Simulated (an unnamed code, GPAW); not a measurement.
# A 6-layer slab of V(110): converging a work function

How do cutoff, mesh, smearing and the dipole layer change the work function of a 6-layer slab of V(110)?

Main program and level: GPAW 26.7.0 and the unnamed code; unnamed-code plane waves; slab in vacuum with a dipole correction, relaxation, in the first sound run; inputs show where later runs differ.

This is a report of a sequence of runs, with most program output left out.

## 1. Starting point

The cell holds 6 atoms: 6 V. Cell: a = 2.615 Å, b = 2.615 Å, c = 28.677 Å, α = 90.0°, β = 90.0°, γ = 70.5°. Vacuum lies along c.

## 2. Relaxation

Forces are removed first; all later runs use this geometry. The lowest 3 atoms are held at bulk positions and keep their forces.

The input, input.yaml:

```yaml
crystal:
  lattice:
    - [2.1354624792, -1.51, 0.0]
    - [2.1354624792, 1.51, 0.0]
    - [0.0, 0.0, 28.6773123959]
  atoms:
    - { symbol: V, position: [0.0, 0.0, 0.3138369411] }
    - { symbol: V, position: [0.5, 0.5, 0.3883021646] }
    - { symbol: V, position: [0.0, 0.0, 0.4627673882] }
    - { symbol: V, position: [0.5, 0.5, 0.5372326118] }
    - { symbol: V, position: [0.0, 0.0, 0.6116978354] }
    - { symbol: V, position: [0.5, 0.5, 0.6861630589] }
kpoints:
  mp_grid: { grid: [13, 13, 1] }
hamiltonian:
  xc: pbe
scf:
  occupations: { method: fermi_dirac, width: 0.1 }
efield:
  axis: 3
  dipole_correction: true
  ramp_width: 0.05
relax:
  f_tol: 0.02
  max_steps: 60
  constraints: [{ sites: [0, 1, 2] }]
output:
  write_potential: true
  write_density: true
  volumetric_format: npy
```

The run is started by

```sh
$ dft run input.yaml --threads 4 --pin off --max-ram 8192MiB --backend cpu --events-out ev --progress --plain --runs-dir out
```

Run time: 29 s. Hardware: 4 threads of Intel Xeon Platinum 8488C (Sapphire Rapids), shared host; peak memory 0.74 GiB.

This run has no spin polarisation, although V can carry a moment.

Relaxation path:

| step | energy less that of the first step (eV) | largest force component (eV/Å) |
| --- | --- | --- |
| 1 | 0.0000 | 0.5480 |
| 2 | -0.0487 | 0.2198 |
| 3 | -0.0565 | 0.0299 |
| 4 | -0.0567 | 0.0019 |

Forces are held to the 4 operations that the run works with; a distortion that breaks them can't arise in this run.

The atoms that moved most (Å):

| atom | dx | dy | dz | length |
| --- | --- | --- | --- | --- |
| V6 | 0.000 | 0.000 | -0.245 | 0.245 |
| V5 | 0.000 | 0.000 | -0.083 | 0.083 |
| V4 | 0.000 | 0.000 | -0.061 | 0.061 |

The relaxed structure:

```cif
data_structure
_symmetry_space_group_name_H-M 'P 1'
_symmetry_Int_Tables_number 1
_cell_length_a 2.6154
_cell_length_b 2.6154
_cell_length_c 28.6773
_cell_angle_alpha 90.000
_cell_angle_beta 90.000
_cell_angle_gamma 70.529
_cell_volume 184.94
loop_
_atom_site_label
_atom_site_type_symbol
_atom_site_fract_x
_atom_site_fract_y
_atom_site_fract_z
_atom_site_occupancy
V1 V 0.00000 0.00000 0.31384 1
V2 V 0.50000 0.50000 0.38830 1
V3 V 0.00000 0.00000 0.46277 1
V4 V 0.50000 0.50000 0.53511 1
V5 V 0.00000 0.00000 0.60881 1
V6 V 0.50000 0.50000 0.67762 1
```

Numbers from this step:

```
free energy             : -17472.6330 eV
smearing term TS        : 0.3482 eV
symmetry operations     : 4
upper work function     : 4.689 eV
lower work function     : 4.775 eV
dipole along the normal : 0.003068 e·Å
dipole field            : 0.003002 V/Å
vacuum level above      : 9.420 eV
vacuum level below      : 9.506 eV
```

The electrostatic potential energy of an electron (with the applied field's), less the Fermi level, planar mean oscillates, so the rows of the table below give means over windows of 2.09 Å about each position, cut where the curve ends. Its maxima inside the range that stand out by 2 % of the span (Å: eV): 10.0: -1.13, 12.2: -1.09, 14.3: -1.59, 16.4: -1.27, 18.4: -2.83. Its minima: 9.0: -13.0, 11.2: -12.7, 13.3: -12.7, 15.4: -12.7, 17.5: -12.8, 19.4: -13.0.

Electrostatic potential energy of an electron (with the applied field's), less the Fermi level, planar mean against z; means over each step:

z (Å), electrostatic potential energy of an electron (with the applied field's), less the Fermi level, planar mean (eV) and a bar from the least value:
```
     1.04        4.8 ##############################
     3.13        4.8 ##############################
     5.22        4.8 ##############################
     7.31        2.2 ########################
     9.40       -7.9 #
    11.49       -7.8 #
    13.58       -8.0 #
    15.67       -7.9 #
    17.77       -8.4 
    19.85       -7.0 ###
    21.95        4.3 #############################
    24.03        4.7 ##############################
    26.12        4.7 ##############################
    28.21        4.7 ##############################
```

The valence density, planar mean oscillates, so the rows of the table below give means over windows of 2.09 Å about each position, cut where the curve ends. Its maxima inside the range that stand out by 2 % of the span (Å: e/Å³): 9.0: 2.06, 11.2: 2.03, 13.3: 2.06, 15.4: 2.05, 17.5: 2.06, 19.4: 2.07. Its minima: 10.0: 0.271, 12.2: 0.267, 14.3: 0.284, 16.4: 0.271, 18.4: 0.327.

Table of valence density, planar mean by z; means over each step:

| z (Å) | valence density, planar mean (e/Å³) |
| --- | --- |
| 3.13 | 4.5e-6 |
| 5.22 | 6.5e-4 |
| 7.31 | 0.0708 |
| 9.40 | 0.952 |
| 11.49 | 0.955 |
| 13.58 | 0.966 |
| 15.67 | 0.961 |
| 17.77 | 0.988 |
| 19.85 | 0.883 |
| 21.95 | 0.0108 |
| 24.03 | 9.3e-5 |

The relaxation lowered the energy of the cell by 0.0567 eV.

## 3. The slab's potential

The work function is the vacuum plateau of the electrostatic potential less the Fermi level; a dipole layer lets the two faces have plateaus of their own.

This step: GPAW, PAW setups; slab in vacuum (GPAW 26.7.0).

The input, run.py:

```python
import json
import numpy as np
from ase import Atoms
from gpaw import GPAW, PW

slab = Atoms(
    ['V', 'V', 'V', 'V', 'V', 'V'],
    positions=[
        [0.00000, 0.00000, 9.00000],
        [2.13546, 0.00000, 11.13546],
        [0.00000, 0.00000, 13.27092],
        [2.13546, 0.00000, 15.34539],
        [0.00000, 0.00000, 17.45908],
        [2.13546, 0.00000, 19.43240]],
    cell=[[2.13546, -1.51, 0.0], [2.13546, 1.51, 0.0], [0.0, 0.0, 28.67731]],
    pbc=[True, True, False])

slab.calc = GPAW(mode=PW(400), xc='PBE', kpts={'size': (13, 13, 1), 'gamma': True},
                 occupations={'name': 'fermi-dirac', 'width': 0.1}, nbands='140%',
                 convergence={'density': 1e-05}, maxiter=200,
                 poissonsolver={'dipolelayer': 'xy'},
                 symmetry={'tolerance': 1e-3}, txt='slab.txt')
result = {}
energy = slab.get_potential_energy()
fermi = slab.calc.get_fermi_level()
v = slab.calc.get_electrostatic_potential().mean((0, 1)) - fermi
n = slab.calc.get_pseudo_density().mean((0, 1))
L = slab.cell[2, 2]
z = np.arange(len(v)) * L / len(v)
low, high = slab.positions[:, 2].min(), slab.positions[:, 2].max()
below, above = np.interp([low - 6.8, high + 6.8], z, v)
slopes = [np.interp(x, z, np.gradient(v, z)) for x in (low - 6.8, high + 6.8)]
eps = np.array([[slab.calc.get_eigenvalues(k, s) for k in range(len(slab.calc.get_ibz_k_points()))]
                for s in range(slab.calc.get_number_of_spins())]) - fermi
top, bottom = eps[eps < 0].max(), eps[eps > 0].min()
dipole = slab.get_dipole_moment()[2]
print(f'energy {energy:.4f} eV, Fermi level {fermi:.4f} eV, dipole {dipole:.5f} e A')
print(f'potential 6.8 A off the faces, from the Fermi level: lower {below:.4f} eV, upper {above:.4f} eV')
print(f'slope of the potential there: lower {slopes[0]:.5f}, upper {slopes[1]:.5f} eV/A')
print(f'nearest levels on the mesh: {top:.4f} and {bottom:.4f} eV')
print('magnetic moment', round(slab.get_magnetic_moment(), 3))
result.update(energy=energy, fermi=fermi, dipole=dipole, below=below, above=above, slopes=slopes, edges=[top, bottom],
              z=z.tolist(), v=v.tolist(), n=n.tolist(), positions=slab.positions.tolist(),
              forces=slab.get_forces(apply_constraint=False).tolist(), moments=slab.get_magnetic_moments().tolist())
json.dump(result, open('result.json', 'w'))
```

The run is started by

```sh
$ OMP_NUM_THREADS=1 OPENBLAS_NUM_THREADS=1 python run.py
```

This step gave:

- dipole along the normal: 0.003026 e·Å
- levels nearest the Fermi level on the mesh: -4.84e-5, 0.003147 eV from the Fermi level
- upper work function: 4.685 eV
- lower work function: 4.769 eV

The electrostatic potential energy of an electron (without an applied field's), less the Fermi level, planar mean oscillates, so the rows of the table below give means over windows of 2.12 Å about each position, cut where the curve ends. Its maxima inside the range that stand out by 2 % of the span (Å: eV): 10.1: -1.03, 12.2: -1.04, 14.3: -1.56, 16.4: -1.29, 18.5: -2.49. Its minima: 9.0: -19.9, 11.2: -19.8, 13.3: -19.7, 15.3: -19.6, 17.4: -19.7, 19.4: -20.0.

Table of electrostatic potential energy of an electron (without an applied field's), less the Fermi level, planar mean by z; means over each step:

| z (Å) | electrostatic potential energy of an electron (without an applied field's), less the Fermi level, planar mean (eV) |
| --- | --- |
| 1.06 | 4.77 |
| 3.18 | 4.77 |
| 5.30 | 4.74 |
| 7.42 | 1.68 |
| 9.54 | -9.37 |
| 11.66 | -9.27 |
| 13.78 | -9.56 |
| 15.90 | -9.37 |
| 18.02 | -10.3 |
| 20.14 | -6.86 |
| 22.26 | 4.49 |
| 24.38 | 4.68 |
| 26.50 | 4.68 |

The pseudo valence density, planar mean oscillates, so the rows of the table below give means over windows of 2.12 Å about each position, cut where the curve ends. Its maxima inside the range that stand out by 2 % of the span (Å: e/Å³): 8.9: 2.25, 11.0: 2.21, 13.2: 2.19, 15.3: 2.29, 17.4: 2.30, 19.3: 2.19. Its minima: 10.0: 0.273, 12.1: 0.271, 14.2: 0.287, 16.4: 0.271, 18.5: 0.322.

Pseudo valence density, planar mean against z; means over each step:

z (Å), pseudo valence density, planar mean (e/Å³) and a bar:
```
     3.18       0.00 
     5.30       0.00 
     7.42       0.10 ###
     9.54       0.95 ############################
    11.66       0.95 ############################
    13.78       0.97 ############################
    15.90       0.95 ############################
    18.02       1.02 ##############################
    20.14       0.77 #######################
    22.26       0.01 
    24.38       0.00
```

Force by atom:

| atom | x (eV/Å) | y (eV/Å) | z (eV/Å) | size |
| --- | --- | --- | --- | --- |
| V1 | 0.000 | 0.000 | 0.501 | 0.501 |
| V2 | 0.000 | 0.000 | -0.375 | 0.375 |
| V3 | 0.000 | 0.000 | -0.186 | 0.186 |
| V4 | 0.000 | 0.000 | 0.008 | 0.008 |
| V5 | 0.000 | 0.000 | -0.039 | 0.039 |
| V6 | 0.000 | 0.000 | 0.090 | 0.090 |

The potential is flat to 3.6e-5 eV/Å where it is read, so the vacuum is wide enough. The geometry is the other program's minimum; here the largest force on a free atom is 0.090 eV/Å.

## 4. Cutoff 200

The cutoff limits how sharply the smooth valence waves can vary, which tells mostly near the atoms.

run.py, as its differences from that of step 3:

```diff
@@ -17,3 +17,3 @@
 
-slab.calc = GPAW(mode=PW(400), xc='PBE', kpts={'size': (13, 13, 1), 'gamma': True},
+slab.calc = GPAW(mode=PW(200), xc='PBE', kpts={'size': (13, 13, 1), 'gamma': True},
                  occupations={'name': 'fermi-dirac', 'width': 0.1}, nbands='140%',
```

The run finished. A setting was moved off its sound value on purpose, so it serves as a test and not as the result.

The fault put into the input: a cutoff under that of the base run: the energy of the cell lies 3.0 eV from the base value (ecut = 200).

The two runs compared:

| quantity | this run | sound run | difference |
| --- | --- | --- | --- |
| upper work function (eV) | 4.7009 | 4.6848 | 0.0161 |
| lower work function (eV) | 4.7975 | 4.7689 | 0.0286 |

## 5. Cutoff 300

run.py, as its differences from that of step 4:

```diff
@@ -17,3 +17,3 @@
 
-slab.calc = GPAW(mode=PW(200), xc='PBE', kpts={'size': (13, 13, 1), 'gamma': True},
+slab.calc = GPAW(mode=PW(300), xc='PBE', kpts={'size': (13, 13, 1), 'gamma': True},
                  occupations={'name': 'fermi-dirac', 'width': 0.1}, nbands='140%',
```

The run finished. A setting was moved off its sound value on purpose, so it serves as a test and not as the result.

The fault put into the input: a cutoff under that of the base run: the energy of the cell lies 0.47 eV from the base value (ecut = 300).

Side by side:

| quantity | this run | sound run | difference |
| --- | --- | --- | --- |
| dipole along the normal (e·Å) | 0.0031082 | 0.0030257 | 8.2e-5 |
| upper work function (eV) | 4.6901 | 4.6848 | 0.00528 |
| lower work function (eV) | 4.7730 | 4.7689 | 0.00413 |

## 6. Cutoff 700: ecut = 700

run.py, as its differences from that of step 5:

```diff
@@ -17,3 +17,3 @@
 
-slab.calc = GPAW(mode=PW(300), xc='PBE', kpts={'size': (13, 13, 1), 'gamma': True},
+slab.calc = GPAW(mode=PW(700), xc='PBE', kpts={'size': (13, 13, 1), 'gamma': True},
                  occupations={'name': 'fermi-dirac', 'width': 0.1}, nbands='140%',
```

This step gave:

```yaml
dipole_along_the_normal: 0.003017 e·Å
levels_nearest_the_fermi_level_on_the_mesh: -1.24e-4, 0.002994 eV from the Fermi level
upper_work_function: 4.683 eV
lower_work_function: 4.768 eV
```

The electrostatic potential energy of an electron (without an applied field's), less the Fermi level, planar mean oscillates, so the rows of the table below give means over windows of 2.09 Å about each position, cut where the curve ends. Its maxima inside the range that stand out by 2 % of the span (Å: eV): 10.1: -1.02, 12.2: -1.03, 14.3: -1.56, 16.4: -1.25, 18.4: -2.45. Its minima: 9.0: -19.9, 11.1: -19.4, 13.3: -19.7, 15.3: -19.7, 17.5: -19.4, 19.4: -19.9.

Electrostatic potential energy of an electron (without an applied field's), less the Fermi level, planar mean against z; means over each step:

| z (Å) | electrostatic potential energy of an electron (without an applied field's), less the Fermi level, planar mean (eV) |
| --- | --- |
| 1.04 | 4.76 |
| 3.13 | 4.77 |
| 5.22 | 4.75 |
| 7.31 | 2.34 |
| 9.40 | -9.48 |
| 11.49 | -9.36 |
| 13.58 | -9.55 |
| 15.67 | -9.41 |
| 17.77 | -9.93 |
| 19.85 | -8.69 |
| 21.95 | 4.28 |
| 24.03 | 4.68 |
| 26.12 | 4.68 |
| 28.21 | 4.69 |

The pseudo valence density, planar mean oscillates, so the rows of the table below give means over windows of 2.13 Å about each position, cut where the curve ends. Its maxima inside the range that stand out by 2 % of the span (Å: e/Å³): 9.0: 2.33, 11.1: 2.32, 13.3: 2.32, 15.4: 2.27, 17.5: 2.24, 19.5: 2.27. Its minima: 10.0: 0.271, 12.1: 0.269, 14.3: 0.284, 16.4: 0.270, 18.5: 0.326.

Table of pseudo valence density, planar mean by z; means over each step:

| z (Å) | pseudo valence density, planar mean (e/Å³) |
| --- | --- |
| 3.19 | 5.4e-6 |
| 5.32 | 8.5e-4 |
| 7.46 | 0.107 |
| 9.58 | 0.946 |
| 11.71 | 0.944 |
| 13.84 | 0.967 |
| 15.97 | 0.954 |
| 18.11 | 1.04 |
| 20.23 | 0.716 |
| 22.36 | 0.00450 |
| 24.50 | 3.2e-5 |

Force by atom:

| atom | x (eV/Å) | y (eV/Å) | z (eV/Å) | size |
| --- | --- | --- | --- | --- |
| V1 | 0.000 | 0.000 | 0.503 | 0.503 |
| V2 | 0.000 | 0.000 | -0.375 | 0.375 |
| V3 | 0.000 | 0.000 | -0.186 | 0.186 |
| V4 | 0.000 | 0.000 | 0.008 | 0.008 |
| V5 | 0.000 | 0.000 | -0.041 | 0.041 |
| V6 | 0.000 | 0.000 | 0.090 | 0.090 |

The upper face's work function is 4.683 eV, against 4.685 eV in the first plane-wave PBE run at this geometry.

## 7. K mesh 4×4

The mesh in the plane samples the bands: a metal's Fermi level needs it dense, and band edges must lie on it.

run.py, as its differences from that of step 6:

```diff
@@ -17,3 +17,3 @@
 
-slab.calc = GPAW(mode=PW(700), xc='PBE', kpts={'size': (13, 13, 1), 'gamma': True},
+slab.calc = GPAW(mode=PW(400), xc='PBE', kpts={'size': (4, 4, 1), 'gamma': True},
                  occupations={'name': 'fermi-dirac', 'width': 0.1}, nbands='140%',
```

The run finished with changed settings (kpts = [4, 4]); it serves as a test.

The two runs compared:

| quantity | this run | sound run | difference |
| --- | --- | --- | --- |
| upper work function (eV) | 4.7864 | 4.6848 | 0.102 |
| lower work function (eV) | 4.7985 | 4.7689 | 0.0296 |

The two runs differ clearly in the upper work function: 4.79 eV against 4.68 eV.

## 8. K mesh 8×8

run.py, as its differences from that of step 7:

```diff
@@ -17,3 +17,3 @@
 
-slab.calc = GPAW(mode=PW(400), xc='PBE', kpts={'size': (4, 4, 1), 'gamma': True},
+slab.calc = GPAW(mode=PW(400), xc='PBE', kpts={'size': (8, 8, 1), 'gamma': True},
                  occupations={'name': 'fermi-dirac', 'width': 0.1}, nbands='140%',
```

The run finished with changed settings (kpts = [8, 8]); it serves as a test.

Side by side:

| quantity | this run | sound run | difference |
| --- | --- | --- | --- |
| dipole along the normal (e·Å) | 0.0030269 | 0.0030257 | 1.2e-6 |
| upper work function (eV) | 4.6814 | 4.6848 | -0.00340 |
| lower work function (eV) | 4.7655 | 4.7689 | -0.00337 |

## 9. K mesh 20×20: kpts = [20, 20]

run.py, as its differences from that of step 8:

```diff
@@ -17,3 +17,3 @@
 
-slab.calc = GPAW(mode=PW(400), xc='PBE', kpts={'size': (8, 8, 1), 'gamma': True},
+slab.calc = GPAW(mode=PW(400), xc='PBE', kpts={'size': (20, 20, 1), 'gamma': True},
                  occupations={'name': 'fermi-dirac', 'width': 0.1}, nbands='140%',
```

This step gave:

```
dipole along the normal                    : 0.003087 e·Å
levels nearest the Fermi level on the mesh : -0.004347, 0.001072 eV from the Fermi level
upper work function                        : 4.682 eV
```

The electrostatic potential energy of an electron (without an applied field's), less the Fermi level, planar mean oscillates, so the rows of the table below give means over windows of 2.12 Å about each position, cut where the curve ends. Its maxima inside the range that stand out by 2 % of the span (Å: eV): 10.1: -1.03, 12.2: -1.04, 14.3: -1.56, 16.4: -1.29, 18.5: -2.49. Its minima: 9.0: -19.9, 11.2: -19.8, 13.3: -19.8, 15.3: -19.6, 17.4: -19.7, 19.4: -20.0.

The electrostatic potential energy of an electron (without an applied field's), less the Fermi level, planar mean by z; means over each step:

| z (Å) | electrostatic potential energy of an electron (without an applied field's), less the Fermi level, planar mean (eV) |
| --- | --- |
| 1.06 | 4.76 |
| 3.18 | 4.77 |
| 5.30 | 4.74 |
| 7.42 | 1.67 |
| 9.54 | -9.37 |
| 11.66 | -9.27 |
| 13.78 | -9.56 |
| 15.90 | -9.37 |
| 18.02 | -10.3 |
| 20.14 | -6.86 |
| 22.26 | 4.48 |
| 24.38 | 4.68 |
| 26.50 | 4.68 |

The upper face's work function is 4.682 eV, against 4.685 eV in the first plane-wave PBE run at this geometry.

## 10. Scheme Fermi-Dirac, smearing 0.01

Smearing changes the occupations near the Fermi level, and with them the level itself. Smearing helps the SCF of a metal converge, but it blurs occupations at band edges near the Fermi level.

run.py, as its differences from that of step 9:

```diff
@@ -17,4 +17,4 @@
 
-slab.calc = GPAW(mode=PW(400), xc='PBE', kpts={'size': (20, 20, 1), 'gamma': True},
-                 occupations={'name': 'fermi-dirac', 'width': 0.1}, nbands='140%',
+slab.calc = GPAW(mode=PW(400), xc='PBE', kpts={'size': (13, 13, 1), 'gamma': True},
+                 occupations={'name': 'fermi-dirac', 'width': 0.01}, nbands='140%',
                  convergence={'density': 1e-05}, maxiter=200,
```

This step gave:

```yaml
dipole_along_the_normal: 0.003269 e·Å
levels_nearest_the_fermi_level_on_the_mesh: -2.15e-4, 0.005175 eV from the Fermi level
upper_work_function: 4.704 eV
lower_work_function: 4.795 eV
```

(Continued in part 2 of 2.)

[Logs are printed without paths, hosts, clocks, repeated set-up lines and the standing remarks that a program may print on its own settings, such as how far it seeks lower states.]

[Hosts, paths, dates, database ids (printed as entryN), source tags and the programs' standing remarks are cut or masked in the printed files.]
